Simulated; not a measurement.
# Ti2CCl2 MXene monolayer in a perpendicular field

What dipole does a perpendicular field induce in the Ti2CCl2 MXene monolayer? A positive field points along +c.

Calculated with an electronic-structure code; plane-wave DFT, PBE-D3(BJ), built-in PAW.

Most raw output is cut from this account.

**1. The structure**

The cell holds 5 atoms: 2 Cl, 2 Ti and 1 C. Cell: a = 3.100 Å, b = 3.100 Å, c = 42.622 Å, α = 90.0°, β = 90.0°, γ = 120.0°. Vacuum lies along c.

**2. Relaxation**

The starting cell is a guess, so the in-plane lattice and the atoms are relaxed first, with the slab cut off from its images along the normal.

Contents of input.yaml:

```yaml
crystal:
  lattice:
    - [3.10024, 0.0, 0.0]
    - [-1.55012, 2.6848865978, 0.0]
    - [0.0, 0.0, 42.6216120045]
  atoms:
    - { symbol: Cl, position: [0.3333333333, 0.6666666667, 0.4317058679] }
    - { symbol: Ti, position: [0.6666666667, 0.3333333333, 0.4712992529], spin: 1.0 }
    - { symbol: C, position: [0.0, 0.0, 0.5] }
    - { symbol: Ti, position: [0.3333333333, 0.6666666667, 0.5287007471], spin: 1.0 }
    - { symbol: Cl, position: [0.6666666667, 0.3333333333, 0.5682941321] }
  periodic: [true, true, false]
magnetization:
  spin_polarized: true
kpoints:
  mp_grid: { grid: [12, 12, 1] }
hamiltonian:
  xc: pbe
  dispersion: d3bj
scf:
  occupations: { method: fermi_dirac, width: 0.05 }
  convergence: { dr2_threshold: 1.0e-09 }
relax:
  f_tol: 0.004
  max_steps: 90
  cell: {}
output:
  write_potential: true
  write_density: true
  volumetric_format: npy
```

On the command line:

```sh
> dft run input.yaml --threads 2 --pin off --max-ram 3072MiB --backend cpu --events-out ev --progress --plain --runs-dir out
```

Elapsed: 78 s, on 2 threads of AMD EPYC 7R13 (Zen 3), shared host; peak memory 0.9 GiB.

The steps of the relaxation:

| step | energy less that of the first step (eV) | largest force component (eV/Å) | volume (Å³) |
| --- | --- | --- | --- |
| 1 | 0.0000 | 1.9964 | 354.77 |
| 2 | -0.3147 | 0.7180 | 377.56 |
| 3 | -0.3461 | 0.1372 | 376.02 |
| 4 | -0.3480 | 0.0116 | 377.52 |
| 5 | -0.3480 | 0.0007 | 377.82 |
| 6* | -0.3512 | 0.0005 | 377.82 |
| 7 | -0.3512 | 0.0002 | 378.02 |
| 8* | -0.3512 | 0.0002 | 378.02 |

Relaxation steps marked * repeat the geometry before them on a plane-wave basis chosen anew for their cell, so energy and pressure can jump there.

The run keeps the 12 symmetry operations that it works with, so distortions that break them were not tested.

| cell as run | before | after | change |
| --- | --- | --- | --- |
| a (Å) | 3.100 | 3.200 | +3.2 % |
| b (Å) | 3.100 | 3.200 | +3.2 % |

The atoms that moved most (Å, along periodic axes as changes of fractional coordinates times the final cell, across vacuum about the mean position):

| atom | dx | dy | dz | length |
| --- | --- | --- | --- | --- |
| Cl5 | 0.000 | 0.000 | -0.148 | 0.148 |
| Cl1 | 0.000 | 0.000 | 0.148 | 0.148 |
| Ti2 | 0.000 | 0.000 | 0.137 | 0.137 |
| Ti4 | 0.000 | 0.000 | -0.137 | 0.137 |

The relaxed structure:

```xyz
5
Lattice="3.2002 0.0000 0.0000 -1.6001 2.7715 0.0000 0.0000 0.0000 42.6216" Properties=species:S:1:pos:R:3
Cl    0.0000    1.8476   18.5478
Ti    1.6001    0.9238   20.2244
C     0.0000    0.0000   21.3108
Ti    0.0000    1.8476   22.3972
Cl    1.6001    0.9238   24.0738
```

Numbers from this step:

| Item | Value |
| --- | --- |
| energy at zero smearing | -7417.7453 eV |

The lattice constant a goes from 3.100 to 3.200 Å.

**3. Atoms held, field 0**

A sawtooth potential applies the field, turning back in the middle of the vacuum. With the dipole correction the typed value is the field outside the slab. The induced dipole is small, so the SCF threshold is tight.

The cell differs from the one that the last finished run ended in (c 42.622 → 23.526 Å).

Contents of input.yaml:

```yaml
crystal:
  lattice:
    - [3.2002028236, 0.0, 0.0]
    - [-1.6001014118, 2.7714569425, 0.0]
    - [0.0, 0.0, 23.5260193919]
  atoms:
    - { symbol: Cl, position: [0.3333333333, 0.6666666667, 0.3825551552] }
    - { symbol: Ti, position: [0.6666666667, 0.3333333333, 0.453822339] }
    - { symbol: C, position: [0.0, 0.0, 0.5] }
    - { symbol: Ti, position: [0.3333333333, 0.6666666667, 0.546177661] }
    - { symbol: Cl, position: [0.6666666667, 0.3333333333, 0.6174448448] }
kpoints:
  mp_grid: { grid: [18, 18, 1] }
  band_path:
    path: [[0, 0, 0], [0.5, 0, 0], [0.33333333, 0.33333333, 0], [0, 0, 0]]
    npoints: 16
hamiltonian:
  xc: pbe
  dispersion: d3bj
scf:
  occupations: { method: fermi_dirac, width: 0.02585 }
  convergence: { dr2_threshold: 1.0e-10 }
efield:
  axis: 3
  dipole_correction: true
  ramp_position: 0.97
  ramp_width: 0.06
  amplitude: 0
output:
  dos: { projected: true, e_range: [-6, 5] }
  write_potential: true
  write_density: true
  volumetric_format: npy
  elf: true
```

The job ended after 13 s (2 threads; peak memory 0.6 GiB).

Numbers from this step:

| Property | Result |
| --- | --- |
| energy at zero smearing | -7417.7598 eV |
| work function, upper face | 4.526 eV |
| dipole along the normal | -9.84e-10 e·Å |

Running mean over a fixed 2.8 Å (it still follows the layers) of the planar mean; the ramp of the sawtooth is left out. Electron's electrostatic potential energy less the Fermi level against z:

| z (Å) | electron's electrostatic potential energy less the Fermi level (eV) |
| --- | --- |
| 3.0 | 4.53 |
| 3.5 | 4.53 |
| 4.0 | 4.53 |
| 4.5 | 4.53 |
| 5.0 | 4.53 |
| 5.5 | 4.52 |
| 6.0 | 4.50 |
| 6.5 | 4.40 |
| 7.0 | 3.83 |
| 7.5 | 1.92 |
| 8.0 | -0.503 |
| 8.5 | -2.27 |
| 9.0 | -4.39 |
| 9.5 | -6.90 |
| 10.0 | -8.34 |
| 10.5 | -8.52 |
| 11.0 | -8.78 |
| 11.5 | -9.71 |
| 12.0 | -9.74 |
| 12.5 | -8.81 |
| 13.0 | -8.52 |
| 13.5 | -8.36 |
| 14.0 | -7.02 |
| 14.5 | -4.52 |
| 15.0 | -2.35 |
| 15.5 | -0.614 |
| 16.0 | 1.79 |
| 16.5 | 3.77 |
| 17.0 | 4.39 |
| 17.5 | 4.50 |
| 18.0 | 4.52 |
| 18.5 | 4.53 |
| 19.0 | 4.53 |
| 19.5 | 4.53 |
| 20.0 | 4.53 |
| 20.5 | 4.53 |

The density of states has structure finer than the step of the table below, so its rows give means over 0.2 eV, whole bins alone (the curve runs from -6 to 1.39 eV). Peaks (eV: height): -5.72: 8.77, -5.37: 7.86, -5.12: 12.4, -5.04: 5.55, -3.99: 13.9, -3.11: 14.7, -0.51: 2.65.

Table of density of states by energy, zero at the Fermi level; means over each step:

| energy (eV) | density of states (states/eV a cell) |
| --- | --- |
| -5.8 | 3.60 |
| -5.6 | 5.41 |
| -5.4 | 5.85 |
| -5.2 | 5.98 |
| -5.0 | 3.02 |
| -4.8 | 2.01 |
| -4.6 | 2.18 |
| -4.4 | 2.94 |
| -4.2 | 4.04 |
| -4.0 | 8.21 |
| -3.8 | 4.53 |
| -3.6 | 4.05 |
| -3.4 | 3.15 |
| -3.2 | 4.32 |
| -3.0 | 7.93 |
| -2.8 | 3.65 |
| -2.6 | 1.11 |
| -2.4 | 0.634 |
| -2.2 | 0.488 |
| -2.0 | 0.0542 |
| -1.8 | 0.0683 |
| -1.6 | 0.711 |
| -1.4 | 0.843 |
| -1.2 | 0.981 |
| -1.0 | 1.11 |
| -0.8 | 1.30 |
| -0.6 | 1.82 |
| -0.4 | 1.41 |
| -0.2 | 1.07 |
| 0.0 | 1.49 |
| 0.2 | 2.09 |
| 0.4 | 1.69 |
| 0.6 | 2.03 |
| 0.8 | 1.98 |
| 1.0 | 1.83 |
| 1.2 | 1.94 |

Projected DOS per atom over height of the atomic layer and energy from the Fermi level. Layers: Cl Ti C Ti Cl from below.

Ten even steps from '0' (0.00 states/eV) to '9' (2.67 states/eV), each cell a mean:
```
03030
03030
03030
03030
01010
02020
02020
01010
01010
00000
00000
00000
12621
24942
22422
52525
61116
30003
30003
71017
71217
51115
```
Columns: height of the atomic layer (Å) from 9 to 14.5 (not evenly spaced); rows upwards: energy from the Fermi level (eV) from -5.96 to 1.33.

The electronic bands at the labelled points (eV, zero at the Fermi level):

| point | band 18 | band 19 | band 20 | band 21 | band 22 | band 23 | band 24 | band 25 |
| --- | --- | --- | --- | --- | --- | --- | --- | --- |
| Γ | -3.22 | -2.05 | -2.05 | -0.18 | -0.18 | 0.41 | 1.54 | 1.54 |
| halfway | -3.50 | -3.08 | -2.67 | -1.02 | 0.71 | 0.86 | 1.47 | 1.72 |
| M | -4.03 | -3.03 | -2.67 | -1.75 | 1.66 | 1.71 | 2.01 | 2.17 |
| halfway | -4.01 | -3.47 | -2.93 | -0.75 | 1.21 | 1.55 | 1.83 | 2.22 |
| K | -3.95 | -3.95 | -2.85 | 0.45 | 0.79 | 0.79 | 2.01 | 2.05 |
| halfway | -3.55 | -3.19 | -3.04 | -0.49 | 0.02 | 1.35 | 1.61 | 1.77 |
| Γ | -3.22 | -2.05 | -2.05 | -0.18 | -0.18 | 0.41 | 1.54 | 1.54 |

ELF in the ca plane at fractional y = 0.333, with atoms of Ti and Cl within 0.2 Å of it. It is the smooth field of the valence electrons, not physical close to the nuclei.

Values, 5 rows by 16 columns, each cell a mean:
```
0.00 0.00 0.00 0.00 0.00 0.02 0.19 0.32 0.32 0.34 0.30 0.25 0.80 0.83 0.36 0.02
0.00 0.00 0.00 0.00 0.00 0.00 0.02 0.06 0.39 0.38 0.20 0.39 0.61 0.81 0.50 0.04
0.00 0.00 0.00 0.00 0.00 0.02 0.19 0.32 0.34 0.34 0.29 0.25 0.80 0.83 0.37 0.02
0.00 0.00 0.00 0.00 0.00 0.10 0.58 0.74 0.23 0.44 0.41 0.13 0.36 0.32 0.06 0.00
0.00 0.00 0.00 0.00 0.00 0.10 0.60 0.76 0.24 0.46 0.41 0.12 0.33 0.29 0.05 0.00
```
Columns run along c (16.0 Å, from fractional 0.08 to 0.76 of the cell), rows up along a (3.2 Å). Atoms in or near the plane, at fractional coordinates: Ti at (0.45, 0.67), Cl at (0.62, 0.67).

Electrostatic potential energy in the ca plane at fractional y = 0.333, with atoms of Ti and Cl within 0.2 Å of it. With pseudopotentials it is smooth inside the atoms' cores, unlike the true potential.

Ten even steps from '0' (-38 eV) to '9' (6 eV), each cell a mean:
```
99999999999999999875336888888754589999999999
99999999999999999851002689988500058999999999
99999999999999999840001589998300038999999999
99999999999999999862002689888510058999999999
99999999999999998876446888888865689999999999
99999999999999987888888887667889999999999999
99999999999999877888888887557899999999999999
99999999999999988888888887777888999999999999
```
Columns run along c (16.0 Å, from fractional 0.14 to 0.82 of the cell; values clipped at the 3rd and 97th percentile), rows up along a (3.2 Å). Atoms in or near the plane, at fractional coordinates: Ti at (0.45, 0.67), Cl at (0.62, 0.67).

Valence density in the ca plane at fractional y = 0.333, with atoms of Ti and Cl within 0.2 Å of it. It is the smooth field of the valence electrons, not physical close to the nuclei.

Ten steps, logarithmic in the rise over the least value, from '0' (0.0 e/Å³) to '9' (9.1 e/Å³), each cell a mean:
```
00000000000000122224664332222455532000000000
00000000000000011247997322223566653100000000
00000000000000011248998422123563553100000000
00000000000000111237886322223566653100000000
00000000000001123224554332222345431000000000
00000000000001234332233333332222210000000000
00000000000001344432223444432211100000000000
00000000000001234322233333332233210000000000
```
Columns run along c (16.0 Å, from fractional 0.14 to 0.82 of the cell), rows up along a (3.2 Å). Atoms in or near the plane, at fractional coordinates: Ti at (0.45, 0.67), Cl at (0.62, 0.67).

The work function of the upper face is 4.53 eV.

**4. Single point, field 0.1 V/Å**

input.yaml, as its differences from that of step 3:

```diff
@@ -27,5 +27,4 @@
   ramp_width: 0.06
-  amplitude: 0
+  amplitude: 0.1
 output:
-  dos: { projected: true, e_range: [-6, 5] }
   write_potential: true
@@ -33,2 +32 @@
   volumetric_format: npy
-  elf: true
```

Elapsed: 15 s, on 2 threads; peak memory 0.59 GiB; 30 s of CPU time.

The dipole is 0.0339 e·Å.

**5. Atoms held, field -0.1 V/Å**

input.yaml, as its differences from that of step 4:

```diff
@@ -27,3 +27,3 @@
   ramp_width: 0.06
-  amplitude: 0.1
+  amplitude: -0.1
 output:
```

It took 15 s on 2 threads; peak memory 0.58 GiB.

The dipole is -0.0339 e·Å.

**6. Response, atoms held**

This step: plane-wave DFT, PBE-D3(BJ), built-in PAW; response to a field along the normal, atoms held.

The dipoles give the slope, and the difference of two potentials shows where the field is screened.

This step gave:

```yaml
equivalent_conductor_thickness_p_eps_0ae: 6.912 Å
distance_between_the_outer_atoms: 5.526 Å
```

The dipole of the cell by applied field:

| applied field (V/Å) | dipole of the cell (e·Å) |
| --- | --- |
| -0.1000 | -0.0339 |
| 0.0000 | 0 |
| 0.1000 | 0.0339 |

Local field over the applied field, running mean. From the potentials at -0.1 and 0.1 V/Å; running mean over 2.5 Å. Table of local field over applied field by z:

z (Å), local field over applied field and a bar:
```
      4.5      1.000 ##############################
      5.0      0.999 ##############################
      5.5      0.995 ##############################
      6.0      0.983 #############################
      6.5      0.949 ############################
      7.0      0.864 ##########################
      7.5      0.721 #####################
      8.0      0.544 ################
      8.5      0.370 ##########
      9.0      0.236 ######
      9.5      0.150 ###
     10.0      0.102 ##
     10.5      0.084 #
     11.0      0.072 #
     11.5      0.047 
     12.0      0.046 
     12.5      0.071 #
     13.0      0.083 #
     13.5      0.101 ##
     14.0      0.146 ###
     14.5      0.230 ######
     15.0      0.361 ##########
     15.5      0.535 ###############
     16.0      0.712 #####################
     16.5      0.858 ##########################
     17.0      0.945 ############################
     17.5      0.982 #############################
     18.0      0.994 ##############################
     18.5      0.998 ##############################
     19.0      1.000 ##############################
```

Electrons, planar mean, per unit field. The induced electron density by z:

| z (Å) | induced electron density (e/Å³ per V/Å) |
| --- | --- |
| 4.5 | 1.6e-6 |
| 5.0 | 5.5e-6 |
| 5.5 | 2.0e-5 |
| 6.0 | 6.9e-5 |
| 6.5 | 2.3e-4 |
| 7.0 | 7.0e-4 |
| 7.5 | 0.00188 |
| 8.0 | 0.00362 |
| 8.5 | 0.00275 |
| 9.0 | 0.00118 |
| 9.5 | -5.1e-4 |
| 10.0 | -0.00116 |
| 10.5 | 0.00143 |
| 11.0 | 5.9e-4 |
| 11.5 | 1.2e-4 |
| 12.0 | -1.0e-4 |
| 12.5 | -4.8e-4 |
| 13.0 | -0.00154 |
| 13.5 | 0.00106 |
| 14.0 | 6.3e-4 |
| 14.5 | -0.00111 |
| 15.0 | -0.00263 |
| 15.5 | -0.00368 |
| 16.0 | -0.00197 |
| 16.5 | -7.3e-4 |
| 17.0 | -2.4e-4 |
| 17.5 | -7.3e-5 |
| 18.0 | -2.1e-5 |
| 18.5 | -6.0e-6 |
| 19.0 | -1.7e-6 |

By hand: between -0.1 and 0.1 V/Å the dipole changes by 0.06775 e·Å, a slope of 0.3388 e·Å²/V. A perfect conductor of thickness t has p = ε₀AEt, so t = 180.95 × 0.3388 / 8.869 = 6.91 Å (e/ε₀ = 180.95 V·Å, A in Å²).

The induced dipole is that of a conductor 6.91 Å thick.

**7. Results**

| Item | Value |
| --- | --- |
| gap without field | none |
| work function, upper face | 4.53 eV |
| equivalent conductor thickness, atoms held | 6.91 Å |

The induced dipole equals that of a perfect conductor 6.91 Å thick, while the outer atoms lie 5.53 Å apart. There is no gap over 0.03 eV, with or without the field. The first relaxation ran with spin and lost its moment, and the later runs have none; other magnetic states were not tried. The MXene's terminations sit over the metal atoms of its far layer; the site over carbon or nitrogen, which some compounds prefer, was not run.

[Logs are printed without paths, hosts, clocks, repeated set-up lines and the standing remarks that a program may print on its own settings, such as how far it seeks lower states.]

[Hosts, paths, dates, database ids (printed as entryN), source tags and the programs' standing remarks are cut or masked in the printed files.]

[Maps of the electrostatic potential energy from the program leave out the sawtooth potential of an applied field or a dipole correction, so their vacuum need not be flat; planar profiles and work functions include it.]

[The density of states shown here was stored with 400 of the rows of the run's finer table, so its peaks can read low, often by over a quarter, or be missed, and its means over a window can be off by a tenth or more.]
